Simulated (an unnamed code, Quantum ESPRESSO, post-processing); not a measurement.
# honeycomb CdO, layer by layer, part 3 of 7

Wanted: polarisability and band edges of honeycomb CdO, layer by layer.

Quantum ESPRESSO 7.5; plane-wave DFT, PBE, GBRV ultrasoft pseudopotentials; geometry by the unnamed code with PAW datasets.

So far. Step 3 (Self-consistent run, 1 layer: no field): The run needed 10 iterations to bring the estimated error under 1e-09 Ry. Step 6 (Electrostatic potential, 1 layer): The slope in the vacuum is 0.100 eV/Å for an applied 0.10 V/Å, as it should be.

**7. Bands along a path, 1 layer: no field**

A bands run reads the converged density and follows the path given under K_POINTS.

The input, n1.f0.bands.in:

```
&control
  prefix = 'n1.f0.bands'
  outdir = './out'
  pseudo_dir = './pseudo'
  calculation = 'bands'
  tefield = .true.
  dipfield = .true.
/
&system
  ibrav = 0
  nat = 2
  ntyp = 2
  ecutwfc = 40
  ecutrho = 200
  occupations = 'smearing'
  smearing = 'fd'
  degauss = 0.004
  edir = 3
  emaxpos = 0.97
  eopreg = 0.04
  eamp = 0.0
  nbnd = 13
/
&electrons
  conv_thr = 1e-07
  mixing_beta = 0.4
  electron_maxstep = 120
  mixing_mode = 'local-TF'
/
ATOMIC_SPECIES
  O   15.9990  o_pbe_v1.2.uspp.F.UPF
  Cd  112.4140  cd_pbe_v1.uspp.F.UPF
CELL_PARAMETERS angstrom
  3.66608823666294 -0.00000000000000 0.00000000000000
  -1.83304411833147 3.17492554546540 0.00000000000000
  0.00000000000000 0.00000000000000 17.00000000000000
ATOMIC_POSITIONS crystal
  O   0.666666666667 0.333333333333 0.500000107428
  Cd  0.333333333333 0.666666666667 0.499999892572
K_POINTS crystal_b
4
  0.0000000000 0.0000000000 0.0000000000 12
  0.5000000000 0.0000000000 0.0000000000 12
  0.3333333333 0.3333333333 0.0000000000 12
  0.0000000000 0.0000000000 0.0000000000 1
```

On the command line:

```sh
$ cp -r out/n1.f0.save out/n1.f0.bands.save
$ cp out/n1.f0.xml out/n1.f0.bands.xml
$ OMP_NUM_THREADS=1 mpirun -n 4 pw.x -nk 4 -in n1.f0.bands.in > n1.f0.bands.out
```

Output:

```text
[banner, memory and clock lines left out]
Program PWSCF v.7.5 starts

          URL

     Presently no symmetry can be used with electric field

     Atomic positions and unit cell read from directory:
     ./out/n1.f0.bands.save/

     G-vector sticks info

     bravais-lattice index     =            0
     lattice parameter (alat)  =       6.9279  a.u.
     unit-cell volume          =    1335.3096 (a.u.)^3
     number of atoms/cell      =            2
     number of atomic types    =            2
     number of electrons       =        18.00
     number of Kohn-Sham states=           13
     kinetic-energy cutoff     =      40.0000  Ry
     charge density cutoff     =     200.0000  Ry
     Exchange-correlation= SLA  PW   PBE  PBE
                           (   1   4   3   4   0   0   0)

     celldm(1)=   6.927903  celldm(2)=   0.000000  celldm(3)=   0.000000
     celldm(4)=   0.000000  celldm(5)=   0.000000  celldm(6)=   0.000000

     crystal axes: (cart. coord. in units of alat)
               a(1) = (   1.000000  -0.000000   0.000000 )
               a(2) = (  -0.500000   0.866025   0.000000 )
               a(3) = (   0.000000   0.000000   4.637095 )

     reciprocal axes: (cart. coord. in units 2 pi/alat)
               b(1) = (  1.000000  0.577350 -0.000000 )
               b(2) = (  0.000000  1.154701 -0.000000 )
               b(3) = ( -0.000000 -0.000000  0.215652 )

     PseudoPot. # 1 for O  read from file:
     ./pseudo/o_pbe_v1.2.uspp.F.UPF
     Pseudo is Ultrasoft + core correction, Zval =  6.0
     Generated by new atomic code, or converted to UPF format
     Using radial grid of  737 points,  5 beta functions with:
                l(1) =   0
                l(2) =   0
                l(3) =   1
                l(4) =   1
                l(5) =   2
     Q(r) pseudized with  8 coefficients,  rinner =    0.900   0.900   0.900
                                                       0.900   0.900

     PseudoPot. # 2 for Cd read from file:
     ./pseudo/cd_pbe_v1.uspp.F.UPF
     Pseudo is Ultrasoft + core correction, Zval = 12.0
     Generated by new atomic code, or converted to UPF format
     Using radial grid of  889 points,  6 beta functions with:
                l(1) =   0
                l(2) =   0
                l(3) =   1
                l(4) =   1
                l(5) =   2
                l(6) =   2
     Q(r) pseudized with  6 coefficients,  rinner =    1.000   1.000   1.000
                                                       1.000   1.000

     atomic species   valence    mass     pseudopotential
     O                 6.00    15.99900     O ( 1.00)
     Cd               12.00   112.41400     Cd( 1.00)

     No symmetry found

   Cartesian axes

     site n.     atom                  positions (alat units)
         1        O      tau(   1) = (   0.5000000   0.2886751   2.3185481  )
         2        Cd     tau(   2) = (  -0.0000000   0.5773503   2.3185471  )

     number of k points=    37  Fermi-Dirac smearing, width (Ry)=  0.0040
                       cart. coord. in units 2pi/alat
        k(    1) = (   0.0000000   0.0000000   0.0000000), wk =   0.0540541
        k(    2) = (   0.0416667   0.0240563   0.0000000), wk =   0.0540541
        k(    3) = (   0.0833333   0.0481125   0.0000000), wk =   0.0540541
        k(    4) = (   0.1250000   0.0721688   0.0000000), wk =   0.0540541
        k(    5) = (   0.1666667   0.0962250   0.0000000), wk =   0.0540541
        k(    6) = (   0.2083333   0.1202813   0.0000000), wk =   0.0540541
        k(    7) = (   0.2500000   0.1443376   0.0000000), wk =   0.0540541
        k(    8) = (   0.2916667   0.1683938   0.0000000), wk =   0.0540541
        k(    9) = (   0.3333333   0.1924501   0.0000000), wk =   0.0540541
        k(   10) = (   0.3750000   0.2165064   0.0000000), wk =   0.0540541
        k(   11) = (   0.4166667   0.2405626   0.0000000), wk =   0.0540541
        k(   12) = (   0.4583333   0.2646189   0.0000000), wk =   0.0540541
        k(   13) = (   0.5000000   0.2886751   0.0000000), wk =   0.0540541
        k(   14) = (   0.4861111   0.3127314   0.0000000), wk =   0.0540541
        k(   15) = (   0.4722222   0.3367877   0.0000000), wk =   0.0540541
        k(   16) = (   0.4583333   0.3608439   0.0000000), wk =   0.0540541
        k(   17) = (   0.4444444   0.3849002   0.0000000), wk =   0.0540541
        k(   18) = (   0.4305556   0.4089564   0.0000000), wk =   0.0540541
        k(   19) = (   0.4166667   0.4330127   0.0000000), wk =   0.0540541
        k(   20) = (   0.4027778   0.4570690   0.0000000), wk =   0.0540541
        k(   21) = (   0.3888889   0.4811252   0.0000000), wk =   0.0540541
        k(   22) = (   0.3750000   0.5051815   0.0000000), wk =   0.0540541
        k(   23) = (   0.3611111   0.5292377   0.0000000), wk =   0.0540541
        k(   24) = (   0.3472222   0.5532940   0.0000000), wk =   0.0540541
        k(   25) = (   0.3333333   0.5773503   0.0000000), wk =   0.0540541
        k(   26) = (   0.3055556   0.5292377   0.0000000), wk =   0.0540541
        k(   27) = (   0.2777778   0.4811252   0.0000000), wk =   0.0540541
        k(   28) = (   0.2500000   0.4330127   0.0000000), wk =   0.0540541
        k(   29) = (   0.2222222   0.3849002   0.0000000), wk =   0.0540541
        k(   30) = (   0.1944444   0.3367877   0.0000000), wk =   0.0540541
        k(   31) = (   0.1666667   0.2886751   0.0000000), wk =   0.0540541
        k(   32) = (   0.1388889   0.2405626   0.0000000), wk =   0.0540541
        k(   33) = (   0.1111111   0.1924501   0.0000000), wk =   0.0540541
        k(   34) = (   0.0833333   0.1443376   0.0000000), wk =   0.0540541
        k(   35) = (   0.0555556   0.0962250   0.0000000), wk =   0.0540541
        k(   36) = (   0.0277778   0.0481125   0.0000000), wk =   0.0540541
        k(   37) = (   0.0000000   0.0000000   0.0000000), wk =   0.0540541

     Dense  grid:    63781 G-vectors     FFT dimensions: (  32,  32, 150)

     Smooth grid:    45501 G-vectors     FFT dimensions: (  27,  27, 135)

     Check: negative core charge=   -0.000001

     The potential is recalculated from file :
     ./out/n1.f0.bands.save/charge-density

     negative rho (up, down):  2.356E-02 0.000E+00

     Adding external electric field

     Computed dipole along edir(3) :
        Dipole               -0.0000 Ry au,         -0.0000 Debye
        Dipole field         -0.0000 Ry au,

        Potential amp.        0.0000 Ry
        Total length         30.8403 bohr

     Starting wfcs are   13 randomized atomic wfcs

     Band Structure Calculation
     Davidson diagonalization with overlap

     ethr =  5.56E-10,  avg # of iterations = 60.2

     End of band structure calculation

          k = 0.0000 0.0000 0.0000 (  5639 PWs)   bands (ev):

   -19.6475 -10.4373 -10.4373  -9.5202  -9.5202  -9.4676  -4.8324  -3.0409
    -3.0409  -2.2661   0.9678   1.4437   2.5197

          k = 0.0417 0.0241 0.0000 (  5620 PWs)   bands (ev):

   -19.6434 -10.4351 -10.4268  -9.5268  -9.5209  -9.4635  -4.8137  -3.1866
    -3.0676  -2.1232   0.9840   1.4703   2.5473

          k = 0.0833 0.0481 0.0000 (  5634 PWs)   bands (ev):

   -19.6313 -10.4277 -10.3957  -9.5458  -9.5229  -9.4515  -4.7587  -3.4879
    -3.1458  -1.8293   1.0326   1.5501   2.6300

          k = 0.1250 0.0722 0.0000 (  5638 PWs)   bands (ev):

   -19.6123 -10.4130 -10.3451  -9.5755  -9.5260  -9.4327  -4.6714  -3.8399
    -3.2699  -1.4872   1.1124   1.6828   2.7446

          k = 0.1667 0.0962 0.0000 (  5664 PWs)   bands (ev):

   -19.5874 -10.3883 -10.2773  -9.6130  -9.5302  -9.4085  -4.5577  -4.2157
    -3.4316  -1.1199   1.2222   1.8680   2.8930

          k = 0.2083 0.1203 0.0000 (  5672 PWs)   bands (ev):

   -19.5586 -10.3508 -10.1951  -9.6550  -9.5350  -9.3803  -4.6041  -4.4252
    -3.6199  -0.7331   1.3604   2.1053   3.0860

          k = 0.2500 0.1443 0.0000 (  5690 PWs)   bands (ev):

   -19.5277 -10.2995 -10.1028  -9.6985  -9.5401  -9.3490  -4.9952  -4.2827
    -3.8230  -0.3292   1.5248   2.3939   3.3241

          k = 0.2917 0.1684 0.0000 (  5692 PWs)   bands (ev):

   -19.4969 -10.2352 -10.0057  -9.7403  -9.5452  -9.3154  -5.3772  -4.1399
    -4.0278   0.0891   1.7129   2.7329   3.6069

          k = 0.3333 0.1925 0.0000 (  5702 PWs)   bands (ev):

   -19.4683 -10.1619  -9.9103  -9.7779  -9.5500  -9.2799  -5.7354  -4.2210
    -4.0062   0.5174   1.9200   3.1202   3.9306

          k = 0.3750 0.2165 0.0000 (  5724 PWs)   bands (ev):

   -19.4438 -10.0874  -9.8240  -9.8093  -9.5541  -9.2435  -6.0516  -4.3893
    -3.8911   0.9472   2.1362   3.5473   4.2589

          k = 0.4167 0.2406 0.0000 (  5726 PWs)   bands (ev):

   -19.4251 -10.0221  -9.8328  -9.7547  -9.5573  -9.2090  -6.3042  -4.5205
    -3.8024   1.3601   2.3417   3.7836   4.1294

          k = 0.4583 0.2646 0.0000 (  5710 PWs)   bands (ev):

   -19.4134  -9.9773  -9.8473  -9.7096  -9.5592  -9.1826  -6.4696  -4.6040
    -3.7466   1.7068   2.4995   3.4765   4.6177

          k = 0.5000 0.2887 0.0000 (  5694 PWs)   bands (ev):

   -19.4094  -9.9614  -9.8522  -9.6940  -9.5599  -9.1725  -6.5275  -4.6326
    -3.7275   1.8608   2.5608   3.3227   4.8862

          k = 0.4861 0.3127 0.0000 (  5693 PWs)   bands (ev):

   -19.4090  -9.9641  -9.8517  -9.6899  -9.5611  -9.1678  -6.5262  -4.6514
    -3.7255   1.8771   2.5664   3.3315   4.8931

          k = 0.4722 0.3368 0.0000 (  5705 PWs)   bands (ev):

   -19.4077  -9.9714  -9.8502  -9.6792  -9.5648  -9.1536  -6.5224  -4.7064
    -3.7197   1.9244   2.5833   3.3584   4.9135

          k = 0.4583 0.3608 0.0000 (  5717 PWs)   bands (ev):

   -19.4057  -9.9809  -9.8477  -9.6646  -9.5707  -9.1301  -6.5157  -4.7943
    -3.7103   1.9986   2.6110   3.4042   4.9472

          k = 0.4444 0.3849 0.0000 (  5717 PWs)   bands (ev):

   -19.4031  -9.9900  -9.8445  -9.6493  -9.5784  -9.0978  -6.5055  -4.9098
    -3.6979   2.0933   2.6488   3.4700   4.9939

          k = 0.4306 0.4090 0.0000 (  5715 PWs)   bands (ev):

   -19.4000  -9.9971  -9.8406  -9.6355  -9.5876  -9.0580  -6.4913  -5.0466
    -3.6832   2.2010   2.6956   3.5572   5.0526

          k = 0.4167 0.4330 0.0000 (  5705 PWs)   bands (ev):

   -19.3965 -10.0013  -9.8363  -9.6244  -9.5976  -9.0125  -6.4724  -5.1976
    -3.6669   2.3140   2.7499   3.6668   5.1223

          k = 0.4028 0.4571 0.0000 (  5711 PWs)   bands (ev):

   -19.3929 -10.0022  -9.8320  -9.6164  -9.6078  -8.9643  -6.4479  -5.3553
    -3.6501   2.4252   2.8095   3.7984   5.2009

          k = 0.3889 0.4811 0.0000 (  5705 PWs)   bands (ev):

   -19.3894 -10.0003  -9.8279  -9.6175  -9.6112  -8.9167  -6.4177  -5.5120
    -3.6338   2.5292   2.8712   3.9496   5.2850

          k = 0.3750 0.5052 0.0000 (  5721 PWs)   bands (ev):

   -19.3863  -9.9964  -9.8245  -9.6259  -9.6083  -8.8734  -6.3822  -5.6587
    -3.6191   2.6211   2.9306   4.1150   5.3691

          k = 0.3611 0.5292 0.0000 (  5717 PWs)   bands (ev):

   -19.3838  -9.9916  -9.8220  -9.6324  -9.6069  -8.8382  -6.3446  -5.7845
    -3.6073   2.6965   2.9820   4.2831   5.4436

          k = 0.3472 0.5533 0.0000 (  5729 PWs)   bands (ev):

   -19.3821  -9.9875  -9.8206  -9.6365  -9.6064  -8.8150  -6.3129  -5.8737
    -3.5993   2.7491   3.0185   4.4270   5.2792

          k = 0.3333 0.5774 0.0000 (  5721 PWs)   bands (ev):

   -19.3815  -9.9858  -9.8203  -9.6378  -9.6062  -8.8067  -6.3005  -5.9066
    -3.5965   2.7695   3.0323   4.4886   5.2002

          k = 0.3056 0.5292 0.0000 (  5725 PWs)   bands (ev):

   -19.3843  -9.9951  -9.8208  -9.6329  -9.6073  -8.8414  -6.3205  -5.7974
    -3.6098   2.6598   2.9679   4.3590   5.4066

          k = 0.2778 0.4811 0.0000 (  5743 PWs)   bands (ev):

   -19.3936 -10.0257  -9.8192  -9.6207  -9.6166  -8.9371  -6.2874  -5.5578
    -3.6540   2.3086   2.7799   4.3066   4.9748

          k = 0.2500 0.4330 0.0000 (  5735 PWs)   bands (ev):

   -19.4102 -10.0761  -9.8109  -9.6498  -9.6046  -9.0616  -6.1513  -5.2544
    -3.7323   1.8013   2.5156   4.1985   4.5674

          k = 0.2222 0.3849 0.0000 (  5741 PWs)   bands (ev):

   -19.4339 -10.1396  -9.7930  -9.7239  -9.5877  -9.1748  -5.9199  -4.9149
    -3.8442   1.2406   2.2290   3.6740   4.4078

          k = 0.1944 0.3368 0.0000 (  5731 PWs)   bands (ev):

   -19.4637 -10.2080  -9.8383  -9.7649  -9.5716  -9.2561  -5.6123  -4.5604
    -3.9848   0.6772   1.9533   3.1614   3.9719

          k = 0.1667 0.2887 0.0000 (  5709 PWs)   bands (ev):

   -19.4981 -10.2736  -9.9721  -9.7274  -9.5572  -9.3122  -5.2486  -4.2102
    -4.1453   0.1327   1.7039   2.7100   3.5894

          k = 0.1389 0.2406 0.0000 (  5707 PWs)   bands (ev):

   -19.5344 -10.3304 -10.1032  -9.6832  -9.5453  -9.3551  -4.8474  -4.3137
    -3.8827  -0.3830   1.4869   2.3253   3.2675

          k = 0.1111 0.1925 0.0000 (  5681 PWs)   bands (ev):

   -19.5698 -10.3747 -10.2189  -9.6362  -9.5358  -9.3913  -4.4769  -4.4262
    -3.5940  -0.8656   1.3048   2.0091   3.0074

          k = 0.0833 0.1443 0.0000 (  5669 PWs)   bands (ev):

   -19.6013 -10.4057 -10.3128  -9.5912  -9.5288  -9.4221  -4.6214  -4.0014
    -3.3576  -1.3139   1.1598   1.7623   2.8081

          k = 0.0556 0.0962 0.0000 (  5639 PWs)   bands (ev):

   -19.6261 -10.4246 -10.3815  -9.5538  -9.5239  -9.4464  -4.7349  -3.5907
    -3.1832  -1.7259   1.0540   1.5855   2.6666

          k = 0.0278 0.0481 0.0000 (  5633 PWs)   bands (ev):

   -19.6420 -10.4344 -10.4233  -9.5289  -9.5211  -9.4621  -4.8075  -3.2271
    -3.0767  -2.0833   0.9895   1.4792   2.5565

          k = 0.0000 0.0000 0.0000 (  5639 PWs)   bands (ev):

   -19.6475 -10.4373 -10.4373  -9.5202  -9.5202  -9.4676  -4.8324  -3.0409
    -3.0409  -2.2661   0.9678   1.4437   2.5197

     XML data file, pseudopotentials, collected wavefunctions

```

Read from the output:

| Quantity | Value |
| --- | --- |
| dipole along the normal | 0 e·Å |
| valence top, on the run's zero | -3.041 eV |
| conduction bottom, on the run's zero | -2.266 eV |
| gap by band count | 0.7748 eV |

Band numbers count within the set of bands kept for display. Electronic bands along the path, in eV, zero at the highest filled level of the SCF mesh; v1 is the highest filled band, c1 the lowest empty one:

| point | v4 | v3 | v2 | v1 | c1 | c2 | c3 | c4 |
| --- | --- | --- | --- | --- | --- | --- | --- | --- |
| Γ | -6.43 | -1.79 | 0.00 | 0.00 | 0.78 | 4.01 | 4.48 | 5.56 |
| halfway | -6.31 | -1.95 | -1.24 | -0.78 | 2.71 | 4.57 | 5.44 | 6.37 |
| M | -6.13 | -3.49 | -1.59 | -0.69 | 4.90 | 5.60 | 6.36 | 7.93 |
| halfway | -5.97 | -3.43 | -2.16 | -0.63 | 5.36 | 5.79 | 6.71 | 8.16 |
| K | -5.77 | -3.26 | -2.87 | -0.56 | 5.81 | 6.07 | 7.53 | 8.24 |
| halfway | -6.27 | -2.21 | -1.17 | -1.10 | 3.17 | 4.75 | 5.75 | 6.63 |
| Γ | -6.43 | -1.79 | 0.00 | 0.00 | 0.78 | 4.01 | 4.48 | 5.56 |

Along this path the valence top lies at Γ and the conduction bottom at Γ.

**8. Polarisability from the dipole between 0 and 0.1 V/A, 1 layer**

This step gave:

| Item | Value |
| --- | --- |
| change of slope in the vacuum | 0.09999 eV/Å |
| polarisability a cell | 2.210 Å³ |
| sheet polarisability 4πα/A | 2.386 Å |

Change of the potential energy, second field less first against z:

| z (Å) | change of the potential energy, second field less first (eV) |
| --- | --- |
| 0 | -0.364 |
| 1 | -0.630 |
| 2 | -0.530 |
| 3 | -0.430 |
| 4 | -0.330 |
| 5 | -0.230 |
| 6 | -0.132 |
| 7 | -0.0457 |
| 8 | -0.00471 |
| 9 | 0.00484 |
| 10 | 0.0467 |
| 11 | 0.134 |
| 12 | 0.232 |
| 13 | 0.332 |
| 14 | 0.432 |
| 15 | 0.532 |
| 16 | 0.632 |

(Continued in part 4 of 7.)

[Logs are printed without paths, hosts, clocks, repeated set-up lines and the standing remarks that a program may print on its own settings, such as how far it seeks lower states.]

[Hosts, paths, dates, database ids (printed as entryN), source tags and the programs' standing remarks are cut or masked in the printed files.]

[Maps of the electrostatic potential energy from the unnamed code leave out the sawtooth potential of an applied field or a dipole correction, so their vacuum need not be flat; planar profiles and work functions include it.]
